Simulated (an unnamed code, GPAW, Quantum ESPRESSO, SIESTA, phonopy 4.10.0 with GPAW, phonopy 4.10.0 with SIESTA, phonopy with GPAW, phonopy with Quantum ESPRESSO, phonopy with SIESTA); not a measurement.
# K3W (Fm-3m): frozen phonons in the unit cell, part 2 of 2

Wanted: relaxed cell and Γ modes of K3W (Fm-3m), from more than one program.

Quantum ESPRESSO 7.5; DFT LDA, scalar-relativistic, plane waves, JTH PAW pseudopotentials (first level; the others are named where they enter).

So far, highest optical zone-centre mode (no LO-TO term) (cm⁻¹): step 5 (force constants by phonopy, Quantum ESPRESSO LDA (own cell)) 117.

The structure was built from a prototype and need not be the compound's stable phase.

### Step 7. Force constants by phonopy, GPAW LDA

Level of this step: DFT LDA, scalar-relativistic, plane waves, GPAW PAW setups (phonopy 4.10.0 with GPAW).

Input file phonons.py:

```python
import numpy as np
import phonopy

ph = phonopy.load('phonopy_disp.yaml', produce_fc=False, is_nac=False)
f = np.load('forces.npy')
ph.forces = f - f.mean(axis=1, keepdims=True)
ph.produce_force_constants()
ph.symmetrize_force_constants()
ph.run_qpoints([[0, 0, 0]])
print('THz', np.round(ph.qpoints.frequencies[0], 3))
ph.set_irreps([0, 0, 0], degeneracy_tolerance=0.05)
ph.show_irreps()
```

Run with:

```sh
$ python phonons.py
```

The program printed:

```text
THz [-0.    -0.     0.     1.954  1.954  1.954  3.332  3.332  3.332  3.505
  3.505  3.505]

-------------------------------
  Irreducible representations
-------------------------------
q-point: [0. 0. 0.]
Point group: m-3m
Point group at q-point: m-3m

Original rotation matrices:

     1         2         3         4         5         6
 --------  --------  --------  --------  --------  --------
  1  0  0  -1  0  0   1  1  1  -1 -1 -1   0  1  0   0 -1  0
  0  1  0   0 -1  0   0  0 -1   0  0  1   1  0  0  -1  0  0
  0  0  1   0  0 -1  -1  0  0   1  0  0  -1 -1 -1   1  1  1

     7         8         9        10        11        12
 --------  --------  --------  --------  --------  --------
  0  0 -1   0  0  1   0  0  1   0  0 -1  -1  0  0   1  0  0
  1  1  1  -1 -1 -1  -1 -1 -1   1  1  1   0 -1  0   0  1  0
  0 -1  0   0  1  0   1  0  0  -1  0  0   1  1  1  -1 -1 -1

    13        14        15        16        17        18
 --------  --------  --------  --------  --------  --------
 -1 -1 -1   1  1  1   0 -1  0   0  1  0   0  0  1   0  0 -1
  0  0  1   0  0 -1  -1  0  0   1  0  0   0  1  0   0 -1  0
  0  1  0   0 -1  0   0  0 -1   0  0  1  -1 -1 -1   1  1  1

    19        20        21        22        23        24
 --------  --------  --------  --------  --------  --------
 -1  0  0   1  0  0  -1 -1 -1   1  1  1   0 -1  0   0  1  0
  0  0 -1   0  0  1   1  0  0  -1  0  0   1  1  1  -1 -1 -1
  0 -1  0   0  1  0   0  0  1   0  0 -1  -1  0  0   1  0  0

    25        26        27        28        29        30
 --------  --------  --------  --------  --------  --------
  1  0  0  -1  0  0   1  1  1  -1 -1 -1   0  1  0   0 -1  0
 -1 -1 -1   1  1  1   0 -1  0   0  1  0   0  0  1   0  0 -1
  0  1  0   0 -1  0   0  0 -1   0  0  1   1  0  0  -1  0  0

    31        32        33        34        35        36
 --------  --------  --------  --------  --------  --------
  0  0 -1   0  0  1  -1 -1 -1   1  1  1   0 -1  0   0  1  0
[...]
37        38        39        40        41        42
 --------  --------  --------  --------  --------  --------
[...]
43        44        45        46        47        48
 --------  --------  --------  --------  --------  --------
[...]
Transformation matrix:

-0.500  0.000 -0.500
 0.000  0.500  0.500
 0.500  0.500 -0.000

Rotation matrices after transformation matrix:

     E         i        C4        S4       C4^2       sgh
 --------  --------  --------  --------  --------  --------
[...]
C4        S4       C4^2       sgh       C2        sgd
 --------  --------  --------  --------  --------  --------
[...]
C4^2       sgh       C2        sgd       C3        S6
 --------  --------  --------  --------  --------  --------
[...]
C2        sgd       C3        S6        C4        S4
 --------  --------  --------  --------  --------  --------
[...]
C3        S6        C2        sgd       C3        S6
 --------  --------  --------  --------  --------  --------
[...]
C4        S4        C3        S6        C4        S4
 --------  --------  --------  --------  --------  --------
[...]
0  1  0   0 -1  0   0  0  1   0  0 -1   0  0  1   0  0 -1
  1  0  0  -1  0  0   1  0  0  -1  0  0   0 -1  0   0  1  0

    C3        S6        C2        sgd       C3        S6
 --------  --------  --------  --------  --------  --------
  0 -1  0   0  1  0  -1  0  0   1  0  0   0 -1  0   0  1  0
  0  0  1   0  0 -1   0  0  1   0  0 -1   0  0 -1   0  0  1
 -1  0  0   1  0  0   0  1  0   0 -1  0   1  0  0  -1  0  0

    C2        sgd       C3        S6        C4        S4
 --------  --------  --------  --------  --------  --------
 -1  0  0   1  0  0   0  1  0   0 -1  0   1  0  0  -1  0  0
  0  0 -1   0  0  1   0  0 -1   0  0  1   0  0 -1   0  0  1
  0 -1  0   0  1  0  -1  0  0   1  0  0   0  1  0   0 -1  0

Character table:

  1 (  -0.000): T1u
    ( 3,   0.0) ( 3, 180.0) ( 1,   0.0) ( 1, 180.0) ( 1, 180.0) ( 1,   0.0)
    ( 1,   0.0) ( 1, 180.0) ( 1, 180.0) ( 1,   0.0) ( 1, 180.0) ( 1,   0.0)
    ( 1, 180.0) ( 1,   0.0) ( 1, 180.0) ( 1,   0.0) ( 0,   0.0) ( 0,   0.0)
    ( 1, 180.0) ( 1,   0.0) ( 0,   0.0) ( 0,   0.0) ( 1,   0.0) ( 1, 180.0)
    ( 0,   0.0) ( 0,   0.0) ( 1, 180.0) ( 1,   0.0) ( 0,   0.0) ( 0,   0.0)
    ( 1,   0.0) ( 1, 180.0) ( 0,   0.0) ( 0,   0.0) ( 1,   0.0) ( 1, 180.0)
    ( 0,   0.0) ( 0,   0.0) ( 1, 180.0) ( 1,   0.0) ( 0,   0.0) ( 0,   0.0)
    ( 1, 180.0) ( 1,   0.0) ( 0,   0.0) ( 0,   0.0) ( 1,   0.0) ( 1, 180.0)

  4 (   1.954): T1u
    ( 3,   0.0) ( 3, 180.0) ( 1,   0.0) ( 1, 180.0) ( 1, 180.0) ( 1,   0.0)
    ( 1,   0.0) ( 1, 180.0) ( 1, 180.0) ( 1,   0.0) ( 1, 180.0) ( 1,   0.0)
    ( 1, 180.0) ( 1,   0.0) ( 1, 180.0) ( 1,   0.0) ( 0,   0.0) ( 0,   0.0)
    ( 1, 180.0) ( 1,   0.0) ( 0,   0.0) ( 0,   0.0) ( 1,   0.0) ( 1, 180.0)
    ( 0,   0.0) ( 0,   0.0) ( 1, 180.0) ( 1,   0.0) ( 0,   0.0) ( 0,   0.0)
    ( 1,   0.0) ( 1, 180.0) ( 0,   0.0) ( 0,   0.0) ( 1,   0.0) ( 1, 180.0)
    ( 0,   0.0) ( 0,   0.0) ( 1, 180.0) ( 1,   0.0) ( 0,   0.0) ( 0,   0.0)
    ( 1, 180.0) ( 1,   0.0) ( 0,   0.0) ( 0,   0.0) ( 1,   0.0) ( 1, 180.0)

  7 (   3.332): T2g
[...]
10 (   3.505): T1u
    ( 3,   0.0) ( 3, 180.0) ( 1,   0.0) ( 1, 180.0) ( 1, 180.0) ( 1,   0.0)
    ( 1,   0.0) ( 1, 180.0) ( 1, 180.0) ( 1,   0.0) ( 1, 180.0) ( 1,   0.0)
    ( 1, 180.0) ( 1,   0.0) ( 1, 180.0) ( 1,   0.0) ( 0,   0.0) ( 0,   0.0)
    ( 1, 180.0) ( 1,   0.0) ( 0,   0.0) ( 0,   0.0) ( 1,   0.0) ( 1, 180.0)
    ( 0,   0.0) ( 0,   0.0) ( 1, 180.0) ( 1,   0.0) ( 0,   0.0) ( 0,   0.0)
    ( 1,   0.0) ( 1, 180.0) ( 0,   0.0) ( 0,   0.0) ( 1,   0.0) ( 1, 180.0)
    ( 0,   0.0) ( 0,   0.0) ( 1, 180.0) ( 1,   0.0) ( 0,   0.0) ( 0,   0.0)
    ( 1, 180.0) ( 1,   0.0) ( 0,   0.0) ( 0,   0.0) ( 1,   0.0) ( 1, 180.0)
```

Numbers from this step:

* highest optical zone-centre mode (no LO-TO term): 116.9 cm⁻¹
* lowest optical zone-centre mode: 65.16 cm⁻¹

No LO-TO term; unit eigenvectors of the mass-weighted matrix. The modes at Γ (shares of kinetic energy by element, %):

```
mode  frequency (cm⁻¹)  symmetry  W %  K %
   1               0.0       T1u   61   39
   2               0.0       T1u   61   39
   3               0.0       T1u   61   39
   4              65.2       T1u   35   65
   5              65.2       T1u   35   65
   6              65.2       T1u   35   65
   7             111.1       T2g    0  100
   8             111.1       T2g    0  100
   9             111.1       T2g    0  100
  10             116.9       T1u    4   96
  11             116.9       T1u    4   96
  12             116.9       T1u    4   96
```

The highest optical mode goes from 117.2 cm⁻¹ in the first level to 116.9 cm⁻¹ in the same cell.

### Step 8. The two compared: Quantum ESPRESSO LDA JTH PAW 40 (own cell) and GPAW LDA 500

Modes are matched by rank at each shared wavevector, so modes of unlike symmetry can be paired where their order differs.

Worked out from the results:

| Quantity | Value |
| --- | --- |
| root-mean-square difference | 0.29 cm⁻¹ |
| largest difference | 0.33 cm⁻¹ |

Mode numbers are those of the first run; the acoustic modes at Γ are left out. Frequencies side by side, by row:

```
q (reciprocal lattice)  mode  Quantum ESPRESSO LDA JTH PAW 40 (own cell) (cm⁻¹)  GPAW LDA 500 (cm⁻¹)
                 0 0 0     4                                              65.39                65.16
                 0 0 0     5                                              65.39                65.16
                 0 0 0     6                                              65.39                65.16
                 0 0 0     7                                              111.5                111.1
                 0 0 0     8                                              111.5                111.1
                 0 0 0     9                                              111.5                111.1
                 0 0 0    10                                              117.2                116.9
                 0 0 0    11                                              117.2                116.9
                 0 0 0    12                                              117.2                116.9
```

The largest difference on the solved modes is 0.33 cm⁻¹, 0.28 % of the first level's highest frequency.

### Step 9. Forces on displaced atoms, SIESTA LDA DZP

Strictly confined atomic orbitals (DZP) keep the basis small; forces then carry an error of the basis and a ripple from the real-space grid.

This step: DFT LDA, numerical atomic orbitals (DZP), PseudoDojo norm-conserving pseudopotentials converted to PSML (SIESTA 5.4.2).

Input file forces.py:

```python
import os
import numpy as np
from ase.io import read, write
from ase.units import Rydberg
from ase.calculators.siesta import Siesta
from ase.calculators.siesta.parameters import Species
from glob import glob

def calculator(label):
    return Siesta(label='siesta', directory=label, command='mpirun -n 4 siesta < PREFIX.fdf > PREFIX.out', xc='PW92', basis_set='DZP',
                  energy_shift=0.005 * Rydberg, mesh_cutoff=800 * Rydberg, spin='non-polarized', pseudo_path=os.path.abspath('pseudo'), symlink_pseudos=True,
                  species=[Species(symbol=e, basis_set='DZP', pseudopotential=e + '.psml') for e in ['W', 'K']],
                  fdf_arguments={'kgrid.MonkhorstPack': ['10 0 0 0.0', '0 10 0 0.0', '0 0 10 0.0'], 'SCF.DM.Tolerance': 1e-6, 'MaxSCFIterations': 200, 'SCF.MustConverge': True,
                                 'ElectronicTemperature': '0.1 eV', 'SCF.Mixer.Weight': 0.2, 'SCF.Mixer.History': 8, 'Diag.ParallelOverK': True,
                                 'Grid.CellSampling': ['0.5 0.5 0.0', '0.5 0.0 0.5', '0.0 0.5 0.5']})

forces = []
for name in sorted(glob('POSCAR-*')):
    atoms = read(name, format='vasp')
    atoms.calc = calculator(name.replace('POSCAR', 'disp'))
    forces.append(atoms.get_forces())
    print(name, 'energy', round(atoms.get_potential_energy(), 6), 'eV  largest force', round(float(abs(forces[-1]).max()), 5), 'eV/A', flush=True)
np.save('forces.npy', np.array(forces))
```

Input file POSCAR:

```
W  K 
 1.0000000000000000
    -4.0955443000000002    0.0000000000000000    4.0955443000000038
     0.0000000000000000    4.0955442999999994    4.0955442999999985
    -4.0955443000000002    4.0955443000000038    0.0000000000000000
 W   K  
   1   3
Direct
  0.0000000000000000  0.0000000000000000 -0.0000000000000000
  0.5000000000000000  0.5000000000000000  0.5000000000000001
  0.7500000000000001  0.7500000000000000  0.7500000000000000
  0.2500000000000000  0.2500000000000000  0.2500000000000001
```

Input file displace.py:

```python
import phonopy
from phonopy.interface.calculator import read_crystal_structure, write_supercells_with_displacements

cell, info = read_crystal_structure('POSCAR', interface_mode='vasp')
ph = phonopy.Phonopy(cell, supercell_matrix=[1, 1, 1], primitive_matrix='P')
ph.generate_displacements(distance=0.01)
write_supercells_with_displacements('vasp', ph.supercell, ph.supercells_with_displacements)
ph.save('phonopy_disp.yaml')
print(len(ph.supercells_with_displacements), 'displaced supercells of', len(ph.supercell), 'atoms')
```

Run with:

```sh
$ python displace.py
$ python forces.py
```

The program printed:

```text
POSCAR-001 energy -4497.890583 eV  largest force 0.01655 eV/A
POSCAR-002 energy -4497.89062 eV  largest force 0.01111 eV/A
POSCAR-003 energy -4497.890594 eV  largest force 0.01513 eV/A
```

Worked out from the results:

```yaml
net_force_left_over_by_displaced_cell: 5.00e-4, 1.00e-5, 3.00e-5 eV/Å
```

The largest force components lie between 0.011 and 0.017 eV/Å.

### Step 10. From forces to phonons, SIESTA LDA DZP

phonons.py is that of step 7.

Run with:

```sh
$ python phonons.py
```

The program printed:

```text
THz [-0.    -0.    -0.     2.572  2.572  2.572  3.921  3.921  3.921  4.206
  4.206  4.206]

-------------------------------
  Irreducible representations
-------------------------------
q-point: [0. 0. 0.]
Point group: m-3m
Point group at q-point: m-3m

Original rotation matrices:

     1         2         3         4         5         6
 --------  --------  --------  --------  --------  --------
  1  0  0  -1  0  0   1  1  1  -1 -1 -1   0  1  0   0 -1  0
  0  1  0   0 -1  0   0  0 -1   0  0  1   1  0  0  -1  0  0
  0  0  1   0  0 -1  -1  0  0   1  0  0  -1 -1 -1   1  1  1

     7         8         9        10        11        12
 --------  --------  --------  --------  --------  --------
[...]
13        14        15        16        17        18
 --------  --------  --------  --------  --------  --------
[...]
37        38        39        40        41        42
[...]
43        44        45        46        47        48
[...]
Transformation matrix:

-0.500  0.000 -0.500
 0.000  0.500  0.500
 0.500  0.500 -0.000
[...]
C4^2       sgh       C2        sgd       C3        S6
[...]
C2        sgd       C3        S6        C4        S4
[...]
C3        S6        C2        sgd       C3        S6
[...]
C4        S4        C3        S6        C4        S4
[...]
C3        S6        C2        sgd       C3        S6
 --------  --------  --------  --------  --------  --------
[...]
C2        sgd       C3        S6        C4        S4
 --------  --------  --------  --------  --------  --------
[...]
0  0 -1   0  0  1   0  0 -1   0  0  1   0  0 -1   0  0  1
  0 -1  0   0  1  0  -1  0  0   1  0  0   0  1  0   0 -1  0

Character table:

  1 (  -0.000): T1u
    ( 3,   0.0) ( 3, 180.0) ( 1,   0.0) ( 1, 180.0) ( 1, 180.0) ( 1,   0.0)
    ( 1,   0.0) ( 1, 180.0) ( 1, 180.0) ( 1,   0.0) ( 1, 180.0) ( 1,   0.0)
    ( 1, 180.0) ( 1,   0.0) ( 1, 180.0) ( 1,   0.0) ( 0,   0.0) ( 0,   0.0)
[...]
4 (   2.572): T1u
[...]
7 (   3.921): T2g
[...]
10 (   4.206): T1u
[...]
( 0,   0.0) ( 0,   0.0) ( 1, 180.0) ( 1,   0.0) ( 0,   0.0) ( 0,   0.0)
    ( 1, 180.0) ( 1,   0.0) ( 0,   0.0) ( 0,   0.0) ( 1,   0.0) ( 1, 180.0)
```

Worked out from the results:

| Quantity | Value |
| --- | --- |
| highest optical zone-centre mode (no LO-TO term) | 140.3 cm⁻¹ |
| lowest optical zone-centre mode | 85.79 cm⁻¹ |

No LO-TO term; unit eigenvectors of the mass-weighted matrix. Modes at Γ, with each element's share of the kinetic energy:

```
mode  frequency (cm⁻¹)  symmetry  W %  K %
   1               0.0       T1u   61   39
   2               0.0       T1u   61   39
   3               0.0       T1u   61   39
   4              85.8       T1u   34   66
   5              85.8       T1u   34   66
   6              85.8       T1u   34   66
   7             130.8       T2g    0  100
   8             130.8       T2g    0  100
   9             130.8       T2g    0  100
  10             140.3       T1u    5   95
  11             140.3       T1u    5   95
  12             140.3       T1u    5   95
```

The highest optical mode goes from 117 cm⁻¹ in the first level to 140 cm⁻¹ in the same cell.

### Step 11. Side by side: Quantum ESPRESSO LDA JTH PAW 40 (own cell) and SIESTA LDA DZP

Worked out from the results:

- root-mean-square difference: 21 cm⁻¹
- largest difference: 23.09 cm⁻¹

Optical modes, paired by symmetry label. Frequencies side by side, by row:

```
q (reciprocal lattice)  mode  Quantum ESPRESSO LDA JTH PAW 40 (own cell) (cm⁻¹)  SIESTA LDA DZP (cm⁻¹)
                 0 0 0     4                                              65.39                  85.79
                 0 0 0     5                                              65.39                  85.79
                 0 0 0     6                                              65.39                  85.79
                 0 0 0     7                                              111.5                  130.8
                 0 0 0     8                                              111.5                  130.8
                 0 0 0     9                                              111.5                  130.8
                 0 0 0    10                                              117.2                  140.3
                 0 0 0    11                                              117.2                  140.3
                 0 0 0    12                                              117.2                  140.3
```

The largest difference on the solved modes is 23.1 cm⁻¹, 20 % of the first level's highest frequency, on a mode that goes from 117 to 140 cm⁻¹. With one functional a miss of this size is no scatter between programs: it points to the atomic-orbital basis or the pseudopotentials of the second run.

### Step 12. The ladder

Results are set side by side.

Optical modes at the zone centre, no LO-TO term. Levels:

```
                                     level  volume (Å³/atom)  highest (cm⁻¹)  median (cm⁻¹)  lowest optical (cm⁻¹)  imaginary modes
Quantum ESPRESSO LDA JTH PAW 40 (own cell)             34.35           117.2          111.5                   65.4                0
                              GPAW LDA 500             34.35           116.9          111.1                   65.2                0
                            SIESTA LDA DZP             34.35           140.3          130.8                   85.8                0
```

The highest mode spans 116.9 to 140.3 cm⁻¹ over the rows.

### Step 13. Results

```
space group after relaxation                                                : Fm-3m
highest and lowest optical mode, Quantum ESPRESSO LDA JTH PAW 40 (own cell) : 117 and 65 cm⁻¹
highest and lowest optical mode, GPAW LDA 500                               : 117 and 65 cm⁻¹
highest and lowest optical mode, SIESTA LDA DZP                             : 140 and 86 cm⁻¹
highest optical zone-centre mode (no LO-TO term) (first level)              : 117.2 cm⁻¹
```

**Reading.** With Quantum ESPRESSO LDA the optical modes of K3W at the zone centre run from 65 to 117 cm⁻¹, so it is stable at Γ. In the first level's cell, GPAW LDA 500 misses Quantum ESPRESSO LDA JTH PAW 40 by 0.25 %, and SIESTA LDA DZP, the farthest, misses it by 18 % of its highest frequency (root mean square). GPAW LDA 500 and SIESTA LDA DZP stand 18 % apart by the same measure. The levels ran on unlike k meshes (10×10×10 and 8×8×8), which enters the differences in a metal. Where modes are paired by rank, a crossing of modes can hide larger changes than these shares show. No row of the table has an imaginary mode at the zone centre; other wavevectors were not solved. These are harmonic frequencies at zero temperature: anharmonic shifts and linewidths and thermal expansion are left out. Spin-orbit coupling is left out, which can matter for the heavy elements here. In a metal the frequencies hang on the k mesh and the smearing, most of all near Kohn anomalies. The runs are without spin polarisation, although the cell has an odd electron count or an open d or f shell, so a magnetic state was not tested. The unnamed code's run uses PAW files made for PBE under another functional. The structure is a hypothetical one, built on a prototype. The electrons are smeared by 0.1 eV in the forces, which acts like an electron temperature; in a metal or semimetal, modes can move by several per cent with it and with the k mesh.

[Host names and launcher messages were left out of these logs when they were recorded.]

[Logs are printed without paths, hosts, clocks, repeated set-up lines and the standing remarks that a program may print on its own settings, such as how far it seeks lower states.]

[Hosts, paths, dates, database ids (printed as entryN), source tags and the programs' standing remarks are cut or masked in the printed files.]
